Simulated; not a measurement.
Records of electronic-structure calculations.

```
A hypothetical structure for MgFe4
1.0
    -1.83781    1.83781    4.63403
     1.83781   -1.83781    4.63403
     1.83781    1.83781   -4.63403
Fe Mg
4 1
Direct
  0.60999 0.60999 0.00000
  0.39001 0.39001 0.00000
  0.25000 0.75000 0.50000
  0.75000 0.25000 0.50000
  0.00000 0.00000 0.00000
# method: DFT, PBEsol, plane-wave PAW, files of the set soft_1, scalar-relativistic, ferromagnetic start, cell and ions relaxed at zero pressure; PAW set soft_1 (and 1 further level or step)
# program: unnamed code
# settings of one run: cutoff 420 eV, 10×10×10 k-mesh, Fermi-Dirac occupations, smearing width 0.05 eV, collinear spin, PAW set soft 1, starting moments 3 3 3 3 0 μB
# cost: 2 runs, 2.6 min in all on 4 threads of Arm Neoverse V2, shared host (the runs of this entry)
# notes: The run is spin-polarised, with a total moment of 2.97 μB a cell (absolute 3.44). Bands cross the Fermi level, so it is a metal or semimetal at this level.
# space group, relaxed: I4/mmm
# conventional cell: a = 3.676, b = 3.676, c = 9.268 Å; α = 90.0°, β = 90.0°, γ = 90.0°
# volume per atom: 12.52 Å³ (guess 12.95)
# total moment: 2.97 μB in the cell of 5 atoms
```

[Logs are printed without paths, hosts, clocks, repeated set-up lines and the standing remarks that a program may print on its own settings, such as how far it seeks lower states.]

[Hosts, paths, dates, database ids (printed as entryN), source tags and the programs' standing remarks are cut or masked in the printed files.]
